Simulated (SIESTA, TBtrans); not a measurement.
# Green-function transport: 21 atomic layers of ZnSe(001), Se-terminated, between Au(100) leads (relaxed at zero bias, lead layers held)

Which level of theory is enough for the transmission of 21 atomic layers of ZnSe(001), Se-terminated, between Au(100) leads (relaxed at zero bias, lead layers held)? The current runs along the third cell vector; the first and last atoms are layers of the leads.

Program: SIESTA 5.4.2 and TBtrans 5.4.2. Level of theory: PBE, numerical atomic orbitals (DZP), PseudoDojo norm-conserving files converted to PSML; other levels are named step by step, in the first sound run; inputs show where later runs differ. Results are calculated unless marked as measured.

## 1. The structure

The cell holds 47 atoms: 26 Au, 11 Se and 10 Zn. Its edges and angles: a = 4.170 Å, b = 4.170 Å, c = 56.251 Å, α = 90.0°, β = 90.0°, γ = 90.0°. Regions: left electrode layer, 8 atoms (8 Au); scattering region, 31 atoms (10 Au, 11 Se and 10 Zn); right electrode layer, 8 atoms (8 Au). The structure's axis is c.

## 2. Relaxing the channel

Contact distances set the coupling to the leads, so they are relaxed before any transport step; the lead layers are held so that they stay copies of the electrode cell.

RELAX.fdf reads:

```
SystemLabel RELAX
NumberOfAtoms 47
NumberOfSpecies 3
%block ChemicalSpeciesLabel
  1 79 Au
  2 34 Se
  3 30 Zn
%endblock ChemicalSpeciesLabel
LatticeConstant 1.0 Ang
%block LatticeVectors
  4.170000 0.000000 0.000000
  0.000000 4.170000 0.000000
  0.000000 0.000000 56.251032
%endblock LatticeVectors
AtomicCoordinatesFormat Ang
%block AtomicCoordinatesAndAtomicSpecies
  0.000000 0.000000 1.042500 1
  2.085000 2.085000 1.042500 1
  2.085000 0.000000 3.127500 1
  0.000000 2.085000 3.127500 1
  0.000000 0.000000 5.212500 1
  2.085000 2.085000 5.212500 1
  2.085000 0.000000 7.297500 1
  0.000000 2.085000 7.297500 1
  0.000000 0.000000 9.382500 1
  2.085000 2.085000 9.382500 1
  2.085000 0.000000 11.467500 1
  0.000000 2.085000 11.467500 1
  0.000000 0.000000 13.086875 2
  2.085000 0.000000 14.486489 3
  2.085000 2.085000 15.886103 2
  0.000000 2.085000 17.285717 3
  0.000000 0.000000 18.685331 2
  2.085000 0.000000 20.084946 3
  2.085000 2.085000 21.484560 2
  0.000000 2.085000 22.884174 3
  0.000000 0.000000 24.283788 2
  2.085000 0.000000 25.683402 3
  2.085000 2.085000 27.083016 2
  0.000000 2.085000 28.482630 3
  0.000000 0.000000 29.882244 2
  2.085000 0.000000 31.281859 3
  2.085000 2.085000 32.681473 2
  0.000000 2.085000 34.081087 3
  0.000000 0.000000 35.480701 2
  2.085000 0.000000 36.880315 3
  2.085000 2.085000 38.279929 2
  0.000000 2.085000 39.679543 3
  0.000000 0.000000 41.079157 2
  2.085000 0.000000 42.698532 1
  0.000000 2.085000 42.698532 1
  0.000000 0.000000 44.783532 1
  2.085000 2.085000 44.783532 1
  2.085000 0.000000 46.868532 1
  0.000000 2.085000 46.868532 1
  0.000000 0.000000 48.953532 1
  2.085000 2.085000 48.953532 1
  2.085000 0.000000 51.038532 1
  0.000000 2.085000 51.038532 1
  0.000000 0.000000 53.123532 1
  2.085000 2.085000 53.123532 1
  2.085000 0.000000 55.208532 1
  0.000000 2.085000 55.208532 1
%endblock AtomicCoordinatesAndAtomicSpecies
XC.Functional GGA
XC.Authors PBE
PAO.BasisSize DZP
PAO.EnergyShift 0.01 Ry
PAO.SplitNorm 0.15
Mesh.Cutoff 200 Ry
ElectronicTemperature 1200 K
Spin non-polarized
MaxSCFIterations 100
SCF.MustConverge false
SCF.DM.Tolerance 0.001
SCF.H.Tolerance 0.01 eV
SCF.Mixer.Method Pulay
SCF.Mixer.Weight 0.1
SCF.Mixer.History 8
WriteMullikenPop 1
%block kgrid.MonkhorstPack
  3 0 0 0.0
  0 3 0 0.0
  0 0 1 0.0
%endblock kgrid.MonkhorstPack
MD.TypeOfRun Broyden
MD.Steps 14
MD.MaxForceTol 0.1 eV/Ang
MD.MaxDispl 0.15 Ang
Geometry.Must.Converge false
WriteForces true
WriteMDXmol true
%block Geometry.Constraints
  atom [1 -- 8]
  atom [40 -- 47]
%endblock Geometry.Constraints
```

Started as:

```
OMP_NUM_THREADS=1 mpirun -n 4 siesta RELAX.fdf > relax.out
```

What it wrote:

```text
[set-up: chosen lines alone; mixer, timer, moment and ruler lines and repeats of a warning are left out throughout]
                           *  WELCOME TO SIESTA  *
reinit: Reading from file RELAX.fdf
reinit: System Label: RELAX
Semicore shell(s) with  8 electrons included in the valence for Au
Semicore shell(s) with 10 electrons included in the valence for Se
Semicore shell(s) with  8 electrons included in the valence for Zn
%block PAO.Basis                 # Define Basis set
# WARNING: This information might be incomplete!
Au                    5                    # Species label, number of l-shells
 n=5   0   1                         # n, l, Nzeta
   2.437
   1.000
 n=6   0   2                         # n, l, Nzeta
   6.130      4.444
   1.000      1.000
 n=5   1   1                         # n, l, Nzeta
   2.867
   1.000
 n=6   1   1                         # n, l, Nzeta
   6.130
   1.000
 n=5   2   2                         # n, l, Nzeta
   4.668      3.122
   1.000      1.000
Se                    4                    # Species label, number of l-shells
 n=4   0   2                         # n, l, Nzeta
   4.566      3.195
   1.000      1.000
 n=4   1   2                         # n, l, Nzeta
   5.831      4.139
   1.000      1.000
 n=3   2   1                         # n, l, Nzeta
   2.360
   1.000
 n=4   2   1                         # n, l, Nzeta
   5.831
   1.000
Zn                    5                    # Species label, number of l-shells
 n=3   0   1                         # n, l, Nzeta
   2.063
   1.000
 n=4   0   2                         # n, l, Nzeta
   5.524      3.917
   1.000      1.000
 n=3   1   1                         # n, l, Nzeta
   2.281
   1.000
 n=4   1   1                         # n, l, Nzeta
   5.524
   1.000
 n=3   2   2                         # n, l, Nzeta
   3.525      2.132
   1.000      1.000
%endblock PAO.Basis
siesta: System type = bulk
initatomlists: Number of atoms, orbitals, and projectors:     47   882  1028
redata: Spin configuration                          = none
redata: Mesh Cutoff                                 =   200.0000 Ry
redata: Max. number of SCF Iter                     =      100
Total number of electrons:   870.000000
siesta: k-grid: Number of k-points = 5
  [ 1 -- 8 ]
  [ 40 -- 47 ]
                        Begin Broyden opt. move =      0
Attempting to read DM from file... Failed...
InitMesh: MESH = 36 x 36 x 480 = 622080
InitMesh: Mesh cutoff (required, used) =   200.000   201.244 Ry
[...]
iscf     Eharris(eV)        E_KS(eV)     FreeEng(eV)     dDmax    Ef(eV) dHmax(eV)
   scf:    1  -196972.225951  -197607.026974  -197607.657374  1.789858  0.620452 89.126081
   scf:    2   121437.412427   -92816.258074   -92818.146819 14.784543  1.421419**********
   scf:    3  -199872.077766  -197017.489687  -197018.151238 14.497024 -0.041840155.798423
   scf:    4  -197451.037652  -197809.956883  -197810.479424  1.902045 -0.280094 73.982453
   scf:    5  -197769.319721  -197864.211756  -197864.643785  0.445258 -0.501467 36.012448
   scf:    6  -197500.528757  -197788.689899  -197789.175542  0.480616 -1.156416102.988832
   scf:    7  -197933.007735  -197945.818432  -197946.320616  0.259550 -1.277613 17.704517
   scf:    8  -197965.063383  -197957.599668  -197958.098996  0.194852 -1.587215  8.827956
   scf:    9  -197961.130046  -197960.070363  -197960.553856  0.090059 -1.774648  4.603138
   scf:   10  -197960.292245  -197960.337151  -197960.823757  0.033966 -1.748859  4.104659
   scf:   11  -197960.432556  -197960.534443  -197961.023334  0.032412 -1.771867  1.921833
   scf:   12  -197960.482117  -197960.540462  -197961.029938  0.016493 -1.740938  2.044410
[... 105 or more further cycles, with the geometry moves between them ...]
   scf:    5  -197947.855991  -197955.816280  -197956.300347  0.199785 -2.091631 20.459930
   scf:    6  -197960.116554  -197961.028348  -197961.520059  0.099712 -2.083679  4.091352
   scf:    7  -197961.450716  -197961.371718  -197961.865355  0.035573 -2.051750  1.996706
   scf:    8  -197961.403198  -197961.425524  -197961.918984  0.009207 -2.024985  1.165675
   scf:    9  -197961.442138  -197961.434762  -197961.928020  0.003393 -2.020522  0.864058
   scf:   10  -197961.445160  -197961.441604  -197961.934632  0.003381 -2.012697  0.725801
   scf:   11  -197961.446238  -197961.446836  -197961.939871  0.003242 -2.000676  0.211842
   scf:   12  -197961.447498  -197961.447531  -197961.940702  0.001658 -2.002355  0.056121
   scf:   13  -197961.447536  -197961.447549  -197961.940746  0.000234 -2.002411  0.026501
   scf:   14  -197961.447582  -197961.447566  -197961.940752  0.000166 -2.002542  0.018707
   scf:   15  -197961.447566  -197961.447569  -197961.940752  0.000176 -2.002535  0.015334
   scf:   16  -197961.447583  -197961.447578  -197961.940756  0.000100 -2.002548  0.001637
SCF Convergence by DM+H criterion
max |DM_out - DM_in|         :     0.0001000327
max |H_out - H_in|      (eV) :     0.0016366595
SCF cycle converged after 16 iterations
[...]
siesta: E_KS(eV) =          -197961.4476
[...]
Max    0.081616    constrained
[...]
outcoor: Relaxed atomic coordinates (Ang):
[...]
siesta: Final energy (eV):
siesta:  Band Struct. =  -31089.883003
siesta:       Kinetic =   78854.659087
siesta:       Hartree =  196152.516621
siesta:         Edftu =       0.000000
siesta:       Eso     =       0.000000
siesta:    Ext. field =       0.000000
siesta:         Exch. =  -30035.477616
siesta:         Corr. =   -1764.227089
siesta:     Bulk bias =       0.000000
siesta:   Exch.-corr. =  -31799.704706
siesta:  Ion-electron = -477026.441248
siesta:       Ion-ion =   35857.522667
siesta:       Ekinion =       0.000000
siesta: D3 dispersion =       0.000000
siesta:         Total = -197961.447578
siesta:         Fermi =      -2.002548
[...]
WARNING: BASIS_ENTHALPY and BASIS_HARRIS_ENTHALPY files are deprecated. They will be removed in future releases.
[...]
Job completed
Job completed
```

The job ended after 10 min (4 MPI ranks of Arm Neoverse V2, shared host; peak memory 1.1 GiB).

The steps of the relaxation:

```csv
step,energy less that of the first step (eV)
1,0.0000
2,-0.2791
3,-0.6478
4,-0.6918
5,-0.7618
6,-0.7762
7,-0.7872
8,-0.8067
```

The atoms that moved most (Å):

```csv
atom,dx,dy,dz,length
Au35,0.000,0.000,0.250,0.250
Au11,0.000,0.000,-0.235,0.235
Se13,0.000,0.000,0.180,0.180
Se33,0.000,0.000,-0.164,0.164
Zn14,0.000,0.000,0.146,0.146
Zn32,0.000,0.000,-0.138,0.138
Au37,0.000,0.000,0.115,0.115
Au36,0.000,0.000,0.103,0.103
```

This step gave:

* free energy: -197961.9408 eV
* Fermi energy: -2.003 eV
* orbitals: 882
* largest force component on a free atom: 0.08162 eV/Å
* geometry steps: 9

The path lists 8 of the run's 9 geometries; the energy of the last one is missing from the table. From the first geometry to the last the energy changes by -0.821 eV.

## 3. The electrode

This step: PBE, numerical atomic orbitals (DZP), PseudoDojo norm-conserving files converted to PSML; periodic bulk run (SIESTA 5.4.2).

System of this step: principal layer of the lead. The cell holds 8 atoms: 8 Au. Cell: a = 4.170 Å, b = 4.170 Å, c = 8.340 Å, α = 90.0°, β = 90.0°, γ = 90.0°. The structure's axis is c.

First the electrode alone: a periodic run of one principal layer, saved for the self-energies. Its Fermi level is the reference for all that follows.

ELEC.fdf reads:

```
SystemLabel ELEC
NumberOfAtoms 8
NumberOfSpecies 3
%block ChemicalSpeciesLabel
  1 79 Au
  2 34 Se
  3 30 Zn
%endblock ChemicalSpeciesLabel
LatticeConstant 1.0 Ang
%block LatticeVectors
  4.170000 0.000000 0.000000
  0.000000 4.170000 0.000000
  0.000000 0.000000 8.340000
%endblock LatticeVectors
AtomicCoordinatesFormat Ang
%block AtomicCoordinatesAndAtomicSpecies
  0.000000 0.000000 1.042500 1
  2.085000 2.085000 1.042500 1
  2.085000 0.000000 3.127500 1
  0.000000 2.085000 3.127500 1
  0.000000 0.000000 5.212500 1
  2.085000 2.085000 5.212500 1
  2.085000 0.000000 7.297500 1
  0.000000 2.085000 7.297500 1
%endblock AtomicCoordinatesAndAtomicSpecies
XC.Functional GGA
XC.Authors PBE
PAO.BasisSize DZP
PAO.EnergyShift 0.01 Ry
PAO.SplitNorm 0.15
Mesh.Cutoff 300 Ry
ElectronicTemperature 300 K
Spin non-polarized
MaxSCFIterations 200
SCF.MustConverge true
SCF.DM.Tolerance 0.0001
SCF.H.Tolerance 0.001 eV
SCF.Mixer.Method Pulay
SCF.Mixer.Weight 0.05
SCF.Mixer.History 10
WriteMullikenPop 1
%block kgrid.MonkhorstPack
  6 0 0 0.0
  0 6 0 0.0
  0 0 12 0.0
%endblock kgrid.MonkhorstPack
Diag.ParallelOverK true
TS.HS.Save true
TS.DE.Save true
```

Started as:

```
OMP_NUM_THREADS=1 mpirun -n 4 siesta ELEC.fdf > periodic.lead.out
```

What it wrote:

```text
[set-up: chosen lines alone; mixer, timer, moment and ruler lines and repeats of a warning are left out throughout]
                           *  WELCOME TO SIESTA  *
reinit: Reading from file ELEC.fdf
reinit: System Label: ELEC
Semicore shell(s) with  8 electrons included in the valence for Au
Semicore shell(s) with 10 electrons included in the valence for Se
Semicore shell(s) with  8 electrons included in the valence for Zn
%block PAO.Basis                 # Define Basis set
# WARNING: This information might be incomplete!
Au                    5                    # Species label, number of l-shells
 n=5   0   1                         # n, l, Nzeta
   2.437
   1.000
 n=6   0   2                         # n, l, Nzeta
   6.130      4.444
   1.000      1.000
 n=5   1   1                         # n, l, Nzeta
   2.867
   1.000
 n=6   1   1                         # n, l, Nzeta
   6.130
   1.000
 n=5   2   2                         # n, l, Nzeta
   4.668      3.122
   1.000      1.000
Se                    4                    # Species label, number of l-shells
 n=4   0   2                         # n, l, Nzeta
   4.566      3.195
   1.000      1.000
 n=4   1   2                         # n, l, Nzeta
   5.831      4.139
   1.000      1.000
 n=3   2   1                         # n, l, Nzeta
   2.360
   1.000
 n=4   2   1                         # n, l, Nzeta
   5.831
   1.000
Zn                    5                    # Species label, number of l-shells
 n=3   0   1                         # n, l, Nzeta
   2.063
   1.000
 n=4   0   2                         # n, l, Nzeta
   5.524      3.917
   1.000      1.000
 n=3   1   1                         # n, l, Nzeta
   2.281
   1.000
 n=4   1   1                         # n, l, Nzeta
   5.524
   1.000
 n=3   2   2                         # n, l, Nzeta
   3.525      2.132
   1.000      1.000
%endblock PAO.Basis
siesta: System type = bulk
initatomlists: Number of atoms, orbitals, and projectors:      8   152   200
redata: Spin configuration                          = none
redata: Mesh Cutoff                                 =   300.0000 Ry
redata: Max. number of SCF Iter                     =      200
Total number of electrons:   152.000000
siesta: k-grid: Number of k-points = 240
Attempting to read DM from file... Failed...
InitMesh: MESH = 48 x 48 x 90 = 207360
InitMesh: Mesh cutoff (required, used) =   300.000   321.851 Ry
[...]
iscf     Eharris(eV)        E_KS(eV)     FreeEng(eV)     dDmax    Ef(eV) dHmax(eV)
   scf:    1   -32185.910798   -32225.055074   -32225.065596  1.796731  0.693016 11.990292
   scf:    2   -32236.641173   -32230.953244   -32230.963551  0.103014  0.419524 10.613905
   scf:    3   -32260.927681   -32251.847213   -32251.854933  0.662901 -1.443272  0.136670
   scf:    4   -32251.781225   -32251.820534   -32251.828362  0.018868 -1.514937  0.263518
   scf:    5   -32251.868657   -32251.850413   -32251.858054  0.016492 -1.559256  0.049754
   scf:    6   -32251.846700   -32251.849534   -32251.857133  0.007368 -1.545263  0.079564
   scf:    7   -32251.851424   -32251.850924   -32251.858540  0.005021 -1.556453  0.006072
mix: Pulay -- inversion failed, > SVD [rank/size] 4 / 6
   scf:    8   -32251.850933   -32251.850933   -32251.858547  0.000454 -1.555685  0.001430
   scf:    9   -32251.850932   -32251.850932   -32251.858547  0.000003 -1.555665  0.001424
   scf:   10   -32251.850932   -32251.850932   -32251.858547  0.000007 -1.555657  0.001343
   scf:   11   -32251.850932   -32251.850932   -32251.858547  0.000006 -1.555649  0.001265
   scf:   12   -32251.850932   -32251.850932   -32251.858548  0.000097 -1.555519  0.000104
SCF Convergence by DM+H criterion
max |DM_out - DM_in|         :     0.0000974670
max |H_out - H_in|      (eV) :     0.0001039715
SCF cycle converged after 12 iterations
[...]
siesta: E_KS(eV) =           -32251.8509
[...]
Max    0.027535    constrained
[...]
siesta: Final energy (eV):
siesta:  Band Struct. =   -5007.516818
siesta:       Kinetic =    9241.665178
siesta:       Hartree =    5919.500859
siesta:         Edftu =       0.000000
siesta:       Eso     =       0.000000
siesta:    Ext. field =       0.000000
siesta:         Exch. =   -5336.336898
siesta:         Corr. =    -329.981047
siesta:     Bulk bias =       0.000000
siesta:   Exch.-corr. =   -5666.317945
siesta:  Ion-electron =  -22022.385210
siesta:       Ion-ion =  -19724.313815
siesta:       Ekinion =       0.000000
siesta: D3 dispersion =       0.000000
siesta:         Total =  -32251.850932
siesta:         Fermi =      -1.555519
[...]
WARNING: BASIS_ENTHALPY and BASIS_HARRIS_ENTHALPY files are deprecated. They will be removed in future releases.
[...]
Mulliken Atomic Populations:
Atom #   charge [q] valence [e]  Species
     1     0.000000   19.000000  Au
     2     0.000000   19.000000  Au
     3    -0.000000   19.000000  Au
     4     0.000000   19.000000  Au
     5    -0.000000   19.000000  Au
     6     0.000000   19.000000  Au
     7    -0.000000   19.000000  Au
     8    -0.000000   19.000000  Au
--------------------
 Total    -0.000000
[...]
Job completed
Job completed
```

Run time: 18 s. Hardware: 4 MPI ranks; peak memory 0.79 GiB.

Numbers from this step:

* free energy: -32251.8585 eV
* Fermi energy: -1.556 eV
* orbitals: 152
* largest coupling past the next principal layer: 0 eV

SIESTA lists orbital radii in bohr. The longest on the lead's atoms, 6.13 bohr, is 3.24 Å, so two such orbitals overlap up to 6.49 Å; the nearest atoms of layers two apart are 10.63 Å apart. The projectors of the pseudopotentials let the Hamiltonian reach a little farther than the overlap.

A principal layer may touch only the next one. The stored Hamiltonian has no element past the next layer.

[end of part 1 of 3]

[Logs are printed without paths, hosts, clocks, repeated set-up lines and the standing remarks that a program may print on its own settings, such as how far it seeks lower states.]

[Hosts, paths, dates, database ids (printed as entryN), source tags and the programs' standing remarks are cut or masked in the printed files.]

[The hand estimate by Mott's formula is printed only where it lies within 25 % of the full integral.]
